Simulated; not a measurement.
# Calculated records

**BAu2 (built on the sites of a database entry of AlAu2): phonons and vibrational spectra**

It takes space group I4/mmm (No. 139, tetragonal). The conventional cell has a = 2.849 Å, b = 2.849 Å, c = 10.121 Å, α = 90.00°, β = 90.00°, γ = 90.00°. B has 8 Au at 2.45 Å nearest. Nearest to Au lie 4 B at 2.45 Å. Farther neighbours are not listed.

```
method                                                  : DFT PBEsol, scalar-relativistic, plane waves, norm-conserving pseudopotentials
program                                                 : unnamed code
settings of one run                                     : cutoff 1034.03 eV, 18×18×18 k-mesh, Methfessel-Paxton occupations, smearing width 0.2 eV
cost                                                    : 3 runs, 17 min in all on 8 threads of Arm Neoverse N1, shared host (the runs of this entry)
notes                                                   : The structure was built from a prototype and need not be the compound’s stable phase. With no gap, or one that is small against the smearing, the frequencies hang on the k mesh and the smearing, most of all near Kohn anomalies. The phonon runs are without spin polarisation, although the cell has an odd electron count. Spin-orbit coupling is left out, which can matter for the heavy elements here. The starting cell was built on a prototype and not taken from a measurement, so the phase need not exist. These are harmonic frequencies at zero temperature: [rest of the remark cut]
space group after relaxation (within 0.01 Å)            : I4/mmm
volume per atom                                         : 13.7 Å³
electronic character                                    : no gap on this mesh
highest optical mode at the zone centre (no LO-TO term) : 184 cm⁻¹
lowest optical zone-centre mode                         : -108 cm⁻¹
imaginary modes at Γ (the only wavevector solved)       : yes
```

A zone-centre mode is imaginary (108.3i cm⁻¹), so this structure is not a minimum of the energy. The optical modes at Γ span -108 to 184 cm⁻¹ (negative means imaginary).

[Logs are printed without paths, hosts, clocks, repeated set-up lines and the standing remarks that a program may print on its own settings, such as how far it seeks lower states.]

[Hosts, paths, dates, database ids (printed as entryN), source tags and the programs' standing remarks are cut or masked in the printed files.]
